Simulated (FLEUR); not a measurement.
# Collinear magnetic orders of 1 ML V on Re(0001), fcc site, 4 substrate layers with FLEUR, part 2 of 3

Wanted: the moments of 1 ML V on Re(0001), fcc site, 4 substrate layers and the energy of each order that was tried.

FLEUR MaX-R8.1; PBE; all-electron FLAPW film, Dirac cores, scalar-relativistic bands.

So far. Step 2 (Run 1 (ferro +++++)): After 65 cycles the largest moment stands at 1.12 μB.

### 3. Run 2 (ferri ++++-)

Reversing part of the moments tests the sign of the couplings between them.

The seed on Re dies away in this run, so the pattern is judged on the other seeded atoms.

The input, inp.xml:

```
<?xml version="1.0" encoding="UTF-8" standalone="no"?>
<fleurInput fleurInputVersion="0.39">
   <comment>
      VRe4
   </comment>
   <calculationSetup>
      <cutoffs Kmax="3.6" Gmax="10.8" GmaxXC="10.8" numbands="0"/>
      <scfLoop itmax="120" minDistance="0.00002" maxIterBroyd="15" imix="Anderson" alpha="0.03" precondParam="0.0" spinf="2.0" sdNocoIR="T"/>
      <coreElectrons ctail="T" frcor="F" kcrel="0" coretail_lmax="0"/>
      <xcFunctional name="pbe" relativisticCorrections="F"/>
      <magnetism jspins="2"/>
      <soc l_soc="F" theta="0.0" phi="0.0" spav="F"/>
      <expertModes spex="0" secvar="F"/>
      <geometryOptimization l_f="F" forcealpha="1.0" forcemix="BFGS" epsdisp="0.00001" epsforce="0.00001"/>
      <ldaU l_linMix="F" mixParam="0.05" spinf="1.0"/>
   </calculationSetup>
   <cell>
      <bzIntegration valenceElectrons="73.0" mode="hist" fermiSmearingEnergy="0.00110248">
         <kPointListSelection listName="default-1"/>
         <xi:include xmlns:xi="http://www.w3.org/2001/XInclude" href="kpts.xml"> </xi:include>
      </bzIntegration>
      <xi:include xmlns:xi="http://www.w3.org/2001/XInclude" href="sym.xml"> </xi:include>
      <filmLattice scale="1.0" dVac="22.48" dTilda="24.98">
         <bravaisMatrixFilm>
            <row-1>    5.2171559559627658    -0.0000000165162063</row-1>
            <row-2>   -2.6085779636761557     4.5181896016222423</row-2>
         </bravaisMatrixFilm>
         <vacuumEnergyParameters vacuum="1" spinUp="-.25" spinDown="-.25"/>
         <vacuumEnergyParameters vacuum="2" spinUp="-.25" spinDown="-.25"/>
      </filmLattice>
   </cell>
   <atomSpecies>
      <species name="Rhenium (R1.000" element="Re" atomicNumber="75">
         <mtSphere radius="2.44" gridPoints="807" logIncrement="0.016"/>
         <atomicCutoffs lmax="10" lnonsphr="8"/>
         <electronConfig flipSpins="F">
            <coreConfig>(1s1/2) (2s1/2) (2p1/2) (2p3/2) (3s1/2) (3p1/2) (3p3/2) (4s1/2) (3d3/2) (3d5/2) (4p1/2) (4p3/2) (4d3/2) (4d5/2) (4f5/2) (4f7/2)</coreConfig>
            <valenceConfig>(5s1/2) (5p1/2) (5p3/2) (6s1/2) (5d3/2) (5d5/2)</valenceConfig>
            <stateOccupation state="(5d3/2)" spinUp="1.0" spinDown="1.0"/>
            <stateOccupation state="(5d5/2)" spinUp="2.0" spinDown="1.0"/>
         </electronConfig>
         <energyParameters s="6" p="6" d="5" f="5"/>
         <lo type="SCLO" l="0" n="5" eDeriv="0"/>
         <lo type="SCLO" l="1" n="5" eDeriv="0"/>
      </species>
      <species name="Vanadium (-1.501" element="V" atomicNumber="23">
         <mtSphere radius="2.44" gridPoints="807" logIncrement="0.015"/>
         <atomicCutoffs lmax="10" lnonsphr="8"/>
         <electronConfig flipSpins="F">
            <coreConfig>(1s1/2) (2s1/2) (2p1/2) (2p3/2)</coreConfig>
            <valenceConfig>(3s1/2) (3p1/2) (3p3/2) (4s1/2) (3d3/2) (3d5/2)</valenceConfig>
            <stateOccupation state="(3d3/2)" spinUp="0.6" spinDown="0.6"/>
            <stateOccupation state="(3d5/2)" spinUp="0.1495" spinDown="1.6505"/>
         </electronConfig>
         <energyParameters s="4" p="4" d="3" f="4"/>
         <lo type="SCLO" l="0" n="3" eDeriv="0"/>
         <lo type="SCLO" l="1" n="3" eDeriv="0"/>
      </species>
   </atomSpecies>
   <atomGroups>
      <atomGroup species="Rhenium (R1.000">
         <filmPos label="                   1">.0000000000 .0000000000 -8.4015555539</filmPos>
         <force calculate="T" relaxXYZ="TTT"/>
      </atomGroup>
      <atomGroup species="Rhenium (R1.000">
         <filmPos label="                   2">-1.000/3.000 1.000/3.000 -4.1891842930</filmPos>
         <force calculate="T" relaxXYZ="TTT"/>
      </atomGroup>
      <atomGroup species="Rhenium (R1.000">
         <filmPos label="                   3">.0000000000 .0000000000 .0232302271</filmPos>
         <force calculate="T" relaxXYZ="TTT"/>
      </atomGroup>
      <atomGroup species="Rhenium (R1.000">
         <filmPos label="                   4">-1.000/3.000 1.000/3.000 4.2356014880</filmPos>
         <force calculate="T" relaxXYZ="TTT"/>
      </atomGroup>
      <atomGroup species="Vanadium (-1.501">
         <filmPos label="                   5">1.000/3.000 -1.000/3.000 8.4015555539</filmPos>
         <force calculate="T" relaxXYZ="TTT"/>
      </atomGroup>
   </atomGroups>
   <output dos="F" band="F" slice="F">
      <bandDOS minEnergy="-.5*Htr" maxEnergy="0.5*Htr" sigma="0.015" storeEVData="T"/>
      <plotting iplot="0" polar="F">
         <plot TwoD="T" vec1="  1.0  0.0  0.0" vec2="  0.0  1.0  0.0" vec3="  0.0  0.0  1.0" zero="  0.0  0.0 -0.5" file="plot"/>
      </plotting>
      <moessbauerParams electricFieldGradient="F" isomerShift="F" coreHyperfine="F" valenceHyperfine="F"/>
   </output>
</fleurInput>
```

The input, crystal.txt:

```
VRe4
&input film=T cartesian=F /
2.76080003766  -0.00000000874  0.00000000000
-1.38040001126  2.39092297175  0.00000000000
0.00000000000  0.00000000000  1.00000000000
1.8897261246
1.0 1.0 1.0

5
75 0.00000000000  0.00000000000  -8.40155555391 : 1.000
75 0.66666666667  0.33333333333  -4.18918429302 : 1.000
75 0.00000000000  0.00000000000  0.02323022713 : 1.000
75 0.66666666667  0.33333333333  4.23560148802 : 1.000
23 0.33333333333  0.66666666667  8.40155555391 : -1.501

&kpt div1=12 div2=12 div3=1 gamma=T /
```

Run with:

```
$ OMP_NUM_THREADS=1 inpgen -f crystal.txt > inpgen.log  # inp.xml is then edited as shown
$ OMP_NUM_THREADS=1 mpirun -n 4 fleur_MPI > fleur.log
```

What it wrote:

```text
[banner, memory and clock lines left out]
Welcome to FLEUR        (www.flapw.de)
      MaX-Release 8.1          (www.max-centre.eu)

 ========== k-point set info ==========
 Selected k-point list: default-1
 k-point list type: mesh
 0 x 0 x 0
 Number of k points: 20

 ------------Calculation Setup---------------------------
 Number of PE/node        :            4
 Number of OMP-threads    :            1
 k-points in parallel     :            4
 pe's per k-point         :            1
 No of k-point loops      :            5
 Eigenvalue solver        :       lapack
 Number of basis functions:          507
 Approximate size of matrices (H+S) per k-point:         0.008 GB
 Iteration:     1   Distance:      21.28287549 me/bohr^3
 Iteration:     2   Distance:      15.17019085 me/bohr^3
 Iteration:     3   Distance:      31.01834918 me/bohr^3
 Iteration:     4   Distance:      12.84903319 me/bohr^3
 Iteration:     5   Distance:      10.90422703 me/bohr^3
 Iteration:     6   Distance:       8.11215384 me/bohr^3
 Iteration:     7   Distance:      10.94339419 me/bohr^3
 Iteration:     8   Distance:       8.13653628 me/bohr^3
 Iteration:     9   Distance:       8.82088495 me/bohr^3
 Iteration:    10   Distance:       3.82280639 me/bohr^3
[... 43 iterations left out ...]
 Iteration:    54   Distance:       0.00034065 me/bohr^3
 Iteration:    55   Distance:       0.00014728 me/bohr^3
 Iteration:    56   Distance:       0.00010926 me/bohr^3
 Iteration:    57   Distance:       0.00008444 me/bohr^3
 Iteration:    58   Distance:       0.00025593 me/bohr^3
 Iteration:    59   Distance:       0.00007300 me/bohr^3
 Iteration:    60   Distance:       0.00006185 me/bohr^3
 Iteration:    61   Distance:       0.00004624 me/bohr^3
 Iteration:    62   Distance:       0.00006175 me/bohr^3
 Iteration:    63   Distance:       0.00001757 me/bohr^3

 ********************************************************************
 Run finished successfully
 Stop message:
   all done
 ********************************************************************

--- out.xml (last complete iteration) ---
<iteration numberForCurrentRun="   63" overallNumber="   63">
         [... left out ...]
         <bandgap value="0.0314585797" units="eV"/>
         <sumValenceSingleParticleEnergies value="-88.5360861863" units="Htr"/>
         <FermiEnergy value="-0.1599488067" units="Htr"/>
         <valenceDensity>
            <mtCharges spin="1">
               <mtCharge atomType="1" total="6.4371811" s="1.2152224" p="3.1215574" d="2.0721751" f="0.0222361"/>
               <mtCharge atomType="2" total="6.5303272" s="1.2135303" p="3.1673032" d="2.1100903" f="0.0308270"/>
               <mtCharge atomType="3" total="6.5250690" s="1.2150265" p="3.1670470" d="2.1020989" f="0.0325212"/>
               <mtCharge atomType="4" total="6.5172014" s="1.2193022" p="3.1553447" d="2.1104581" f="0.0253095"/>
               <mtCharge atomType="5" total="5.2711204" s="1.1671821" p="3.0935752" d="0.9979046" f="0.0097994"/>
            </mtCharges>
            <mtCharges spin="2">
               <mtCharge atomType="1" total="6.4416855" s="1.2152904" p="3.1219427" d="2.0762316" f="0.0222378"/>
               <mtCharge atomType="2" total="6.5230243" s="1.2134998" p="3.1678862" d="2.1022832" f="0.0307673"/>
               <mtCharge atomType="3" total="6.5275236" s="1.2157784" p="3.1690591" d="2.1018130" f="0.0325457"/>
               <mtCharge atomType="4" total="6.5089060" s="1.2171115" p="3.1618836" d="2.0960090" f="0.0263036"/>
               <mtCharge atomType="5" total="6.3919194" s="1.1826184" p="3.1580853" d="2.0340176" f="0.0134769"/>
            </mtCharges>
            <spinDependentCharge spin="1" total="35.7889514" interstitial="4.3911897" mtSpheres="31.2808991" vacuum1="0.0356116" vacuum2="0.0812511"/>
            <spinDependentCharge spin="2" total="37.2110488" interstitial="4.6420169" mtSpheres="32.3930588" vacuum1="0.0957852" vacuum2="0.0801879"/>
            <totalCharge value="73.0000002085"/>
         </valenceDensity>
         [... left out ...]
         <magneticMomentsInMTSpheres units="muBohr">
            <globalMagMoment atomType="1" vec="0.00000   0.00000  -0.00450"/>
            <localMagMoment atomType="1" vec="0.00000   0.00000  -0.00450"/>
            <globalMagMoment atomType="2" vec="0.00000   0.00000   0.00730"/>
            <localMagMoment atomType="2" vec="0.00000   0.00000   0.00730"/>
            <globalMagMoment atomType="3" vec="0.00000   0.00000  -0.00245"/>
            <localMagMoment atomType="3" vec="0.00000   0.00000  -0.00245"/>
            <globalMagMoment atomType="4" vec="0.00000   0.00000   0.00829"/>
            <localMagMoment atomType="4" vec="0.00000   0.00000   0.00829"/>
            <globalMagMoment atomType="5" vec="0.00000   0.00000  -1.12080"/>
            <localMagMoment atomType="5" vec="0.00000   0.00000  -1.12080"/>
         </magneticMomentsInMTSpheres>
         [... left out ...]
         <totalEnergy value="   -67821.3522018293" units="Htr">
            <sumOfEigenvalues value="   -41705.8344422651">
               <coreElectrons value="-41617.2983560788"/>
               <valenceElectrons value="-88.5360861863"/>
            </sumOfEigenvalues>
            <densityCoulombPotentialIntegral value="-116497.2555144092"/>
            <densityEffectivePotentialIntegral value="-118300.2101867581"/>
            <chargeDenXCDenIntegral value="-1378.3449350004"/>
            <FockExchangeEnergyValence value="0.0000000000"/>
            <FockExchangeEnergyCore value="0.0000000000"/>
         [... left out ...]
            <tkbTimesEntropy value="0.0003549682"/>
            <freeEnergy value="-67821.3525567975"/>
            <extrapolationTo0K value="-67821.3523793134"/>
         </totalEnergy>
         <densityConvergence units="me/bohr^3">
            <chargeDensity spin="1" distance="0.0000115862"/>
            <chargeDensity spin="2" distance="0.0000083203"/>
            <overallChargeDensity distance="0.0000175700"/>
            <spinDensity distance="0.0000099111"/>
         </densityConvergence>
      </iteration>
```

It took 4.5 min on 4 MPI ranks of Arm Neoverse V1, shared host; peak memory 0.49 GiB; 18 min of CPU time.

Spin moment in the muffin-tin sphere by atom:

```csv
atom,spin moment in the muffin-tin sphere (μB)
Re1,0.00
Re2,0.01
Re3,0.00
Re4,0.01
V5,-1.12
```

This step gave:

```
free energy                                                       : -1845513.0201 eV
program's band gap on this mesh (in a metal only a level spacing) : 0.03146 eV
magnetization                                                     : -1.422 μB
final state                                                       : ferromagnetic
```

It lies level with the first start, and its largest moment is 1.12 μB against 1.12 μB.

### 4. Run 3 (ferri +++--)

Reversing part of the moments tests the sign of the couplings between them.

The seed on Re dies away in this run, so the pattern is judged on the other seeded atoms.

Changes to inp.xml since step 3:

```diff
@@ -45,2 +45,15 @@
       </species>
+      <species name="Rhenium (R-1.000" element="Re" atomicNumber="75">
+         <mtSphere radius="2.44" gridPoints="807" logIncrement="0.016"/>
+         <atomicCutoffs lmax="10" lnonsphr="8"/>
+         <electronConfig flipSpins="F">
+            <coreConfig>(1s1/2) (2s1/2) (2p1/2) (2p3/2) (3s1/2) (3p1/2) (3p3/2) (4s1/2) (3d3/2) (3d5/2) (4p1/2) (4p3/2) (4d3/2) (4d5/2) (4f5/2) (4f7/2)</coreConfig>
+            <valenceConfig>(5s1/2) (5p1/2) (5p3/2) (6s1/2) (5d3/2) (5d5/2)</valenceConfig>
+            <stateOccupation state="(5d3/2)" spinUp="1.0" spinDown="1.0"/>
+            <stateOccupation state="(5d5/2)" spinUp="1.0" spinDown="2.0"/>
+         </electronConfig>
+         <energyParameters s="6" p="6" d="5" f="5"/>
+         <lo type="SCLO" l="0" n="5" eDeriv="0"/>
+         <lo type="SCLO" l="1" n="5" eDeriv="0"/>
+      </species>
       <species name="Vanadium (-1.501" element="V" atomicNumber="23">
@@ -72,3 +85,3 @@
       </atomGroup>
-      <atomGroup species="Rhenium (R1.000">
+      <atomGroup species="Rhenium (R-1.000">
          <filmPos label="                   4">-1.000/3.000 1.000/3.000 4.2356014880</filmPos>
```

Changes to crystal.txt since step 3:

```diff
@@ -12,3 +12,3 @@
 75 0.00000000000  0.00000000000  0.02323022713 : 1.000
-75 0.66666666667  0.33333333333  4.23560148802 : 1.000
+75 0.66666666667  0.33333333333  4.23560148802 : -1.000
 23 0.33333333333  0.66666666667  8.40155555391 : -1.501
```

What it wrote:

```text
[banner, memory and clock lines left out]
Welcome to FLEUR        (www.flapw.de)
      MaX-Release 8.1          (www.max-centre.eu)

 ========== k-point set info ==========
 Selected k-point list: default-1
 k-point list type: mesh
 0 x 0 x 0
 Number of k points: 20

 [... set-up left out ...]
 Iteration:     1   Distance:      21.22303120 me/bohr^3
 Iteration:     2   Distance:      15.07159321 me/bohr^3
 Iteration:     3   Distance:      31.17142547 me/bohr^3
 Iteration:     4   Distance:      12.70337587 me/bohr^3
 Iteration:     5   Distance:      11.03590128 me/bohr^3
[...]
<sumOfEigenvalues value="   -41705.8344509399">
               <coreElectrons value="-41617.2983639950"/>
               <valenceElectrons value="-88.5360869448"/>
            </sumOfEigenvalues>
         [... left out ...]
            <freeEnergy value="-67821.3525567985"/>
            <extrapolationTo0K value="-67821.3523793142"/>
         </totalEnergy>
         <densityConvergence units="me/bohr^3">
            <chargeDensity spin="1" distance="0.0000047936"/>
            <chargeDensity spin="2" distance="0.0000030320"/>
            <overallChargeDensity distance="0.0000070418"/>
            <spinDensity distance="0.0000038415"/>
         </densityConvergence>
      </iteration>
```

It took 4.6 min on 4 MPI ranks; peak memory 0.49 GiB; 19 min of CPU time.

Spin moment in the muffin-tin sphere by atom:

| atom | spin moment in the muffin-tin sphere (μB) |
| --- | --- |
| Re1 | 0.00 |
| Re2 | 0.01 |
| Re3 | 0.00 |
| Re4 | 0.01 |
| V5 | -1.12 |

Read from the output:

| Item | Value |
| --- | --- |
| free energy | -1845513.0201 eV |
| program's band gap on this mesh (in a metal only a level spacing) | 0.03146 eV |
| magnetization | -1.422 μB |
| final state | ferromagnetic |

It lies level with the first start, and its largest moment is 1.12 μB against 1.12 μB.

### 5. Start 4: no spin polarisation

Without spin polarisation no moment can form, so the difference from the other runs is what forming moments gains.

Changes to inp.xml since step 4:

```diff
@@ -10,3 +10,3 @@
       <xcFunctional name="pbe" relativisticCorrections="F"/>
-      <magnetism jspins="2"/>
+      <magnetism jspins="1"/>
       <soc l_soc="F" theta="0.0" phi="0.0" spav="F"/>
@@ -32,3 +32,3 @@
    <atomSpecies>
-      <species name="Rhenium (R1.000" element="Re" atomicNumber="75">
+      <species name="Rhenium (Re)" element="Re" atomicNumber="75">
          <mtSphere radius="2.44" gridPoints="807" logIncrement="0.016"/>
@@ -38,4 +38,4 @@
             <valenceConfig>(5s1/2) (5p1/2) (5p3/2) (6s1/2) (5d3/2) (5d5/2)</valenceConfig>
-            <stateOccupation state="(5d3/2)" spinUp="1.0" spinDown="1.0"/>
-            <stateOccupation state="(5d5/2)" spinUp="2.0" spinDown="1.0"/>
+            <stateOccupation state="(5d3/2)" spinUp="1.000000" spinDown="1.000000"/>
+            <stateOccupation state="(5d5/2)" spinUp="1.500000" spinDown="1.500000"/>
          </electronConfig>
@@ -45,16 +45,3 @@
       </species>
-      <species name="Rhenium (R-1.000" element="Re" atomicNumber="75">
-         <mtSphere radius="2.44" gridPoints="807" logIncrement="0.016"/>
-         <atomicCutoffs lmax="10" lnonsphr="8"/>
-         <electronConfig flipSpins="F">
-            <coreConfig>(1s1/2) (2s1/2) (2p1/2) (2p3/2) (3s1/2) (3p1/2) (3p3/2) (4s1/2) (3d3/2) (3d5/2) (4p1/2) (4p3/2) (4d3/2) (4d5/2) (4f5/2) (4f7/2)</coreConfig>
-            <valenceConfig>(5s1/2) (5p1/2) (5p3/2) (6s1/2) (5d3/2) (5d5/2)</valenceConfig>
-            <stateOccupation state="(5d3/2)" spinUp="1.0" spinDown="1.0"/>
-            <stateOccupation state="(5d5/2)" spinUp="1.0" spinDown="2.0"/>
-         </electronConfig>
-         <energyParameters s="6" p="6" d="5" f="5"/>
-         <lo type="SCLO" l="0" n="5" eDeriv="0"/>
-         <lo type="SCLO" l="1" n="5" eDeriv="0"/>
-      </species>
-      <species name="Vanadium (-1.501" element="V" atomicNumber="23">
+      <species name="Vanadium (V)" element="V" atomicNumber="23">
          <mtSphere radius="2.44" gridPoints="807" logIncrement="0.015"/>
@@ -64,4 +51,4 @@
             <valenceConfig>(3s1/2) (3p1/2) (3p3/2) (4s1/2) (3d3/2) (3d5/2)</valenceConfig>
-            <stateOccupation state="(3d3/2)" spinUp="0.6" spinDown="0.6"/>
-            <stateOccupation state="(3d5/2)" spinUp="0.1495" spinDown="1.6505"/>
+            <stateOccupation state="(3d3/2)" spinUp="0.600000" spinDown="0.600000"/>
+            <stateOccupation state="(3d5/2)" spinUp="0.900000" spinDown="0.900000"/>
          </electronConfig>
@@ -73,3 +60,3 @@
    <atomGroups>
-      <atomGroup species="Rhenium (R1.000">
+      <atomGroup species="Rhenium (Re)">
          <filmPos label="                   1">.0000000000 .0000000000 -8.4015555539</filmPos>
@@ -77,3 +64,3 @@
       </atomGroup>
-      <atomGroup species="Rhenium (R1.000">
+      <atomGroup species="Rhenium (Re)">
          <filmPos label="                   2">-1.000/3.000 1.000/3.000 -4.1891842930</filmPos>
@@ -81,3 +68,3 @@
       </atomGroup>
-      <atomGroup species="Rhenium (R1.000">
+      <atomGroup species="Rhenium (Re)">
          <filmPos label="                   3">.0000000000 .0000000000 .0232302271</filmPos>
@@ -85,3 +72,3 @@
       </atomGroup>
-      <atomGroup species="Rhenium (R-1.000">
+      <atomGroup species="Rhenium (Re)">
          <filmPos label="                   4">-1.000/3.000 1.000/3.000 4.2356014880</filmPos>
@@ -89,3 +76,3 @@
       </atomGroup>
-      <atomGroup species="Vanadium (-1.501">
+      <atomGroup species="Vanadium (V)">
          <filmPos label="                   5">1.000/3.000 -1.000/3.000 8.4015555539</filmPos>
```

The input, crystal.txt:

```
VRe4
&input film=T cartesian=F /
2.76080003766  -0.00000000874  0.00000000000
-1.38040001126  2.39092297175  0.00000000000
0.00000000000  0.00000000000  1.00000000000
1.8897261246
1.0 1.0 1.0

5
75 0.00000000000  0.00000000000  -8.40155555391
75 0.66666666667  0.33333333333  -4.18918429302
75 0.00000000000  0.00000000000  0.02323022713
75 0.66666666667  0.33333333333  4.23560148802
23 0.33333333333  0.66666666667  8.40155555391

&kpt div1=12 div2=12 div3=1 gamma=T /
```

What it wrote:

```text
[banner, memory and clock lines left out]
Welcome to FLEUR        (www.flapw.de)
      MaX-Release 8.1          (www.max-centre.eu)

 ========== k-point set info ==========
 Selected k-point list: default-1
 k-point list type: mesh
 0 x 0 x 0
 Number of k points: 20

 [... set-up left out ...]
 Iteration:     1   Distance:      21.55594970 me/bohr^3
 Iteration:     2   Distance:      17.77446935 me/bohr^3
 Iteration:     3   Distance:      45.39565502 me/bohr^3
 Iteration:     4   Distance:      13.67233176 me/bohr^3
 Iteration:     5   Distance:      13.29552033 me/bohr^3
[...]
<FermiEnergy value="-0.1636072423" units="Htr"/>
         [... left out ...]
         <totalEnergy value="   -67821.3484757417" units="Htr">
            <sumOfEigenvalues value="   -41706.4550893856">
               <coreElectrons value="-41617.8131723655"/>
               <valenceElectrons value="-88.6419170200"/>
            </sumOfEigenvalues>
         [... left out ...]
            <freeEnergy value="-67821.3494788146"/>
            <extrapolationTo0K value="-67821.3489772782"/>
         </totalEnergy>
         <densityConvergence units="me/bohr^3">
            <chargeDensity spin="1" distance="0.0000165066"/>
         </densityConvergence>
      </iteration>
```

Elapsed: 2 min, on 4 MPI ranks; peak memory 0.37 GiB.

This step gave:

```
free energy                                                       : -1845512.9364 eV
program's band gap on this mesh (in a metal only a level spacing) : 0.03773 eV
final state                                                       : non-magnetic (no spin polarisation)
```

It lies 16.8 meV a seeded atom over the first start.

(Part 2 of 3 ends here.)

[Logs and program files are shortened in this print: banners, set-up blocks, solver, clock and traceback lines can be left out without a mark of their own.]

[Logs are printed without paths, hosts, clocks, repeated set-up lines and the standing remarks that a program may print on its own settings, such as how far it seeks lower states.]

[Hosts, paths, dates, database ids (printed as entryN), source tags and the programs' standing remarks are cut or masked in the printed files.]

[Where a cell is said to come from a database of computed structures, the database is the Materials Project.]
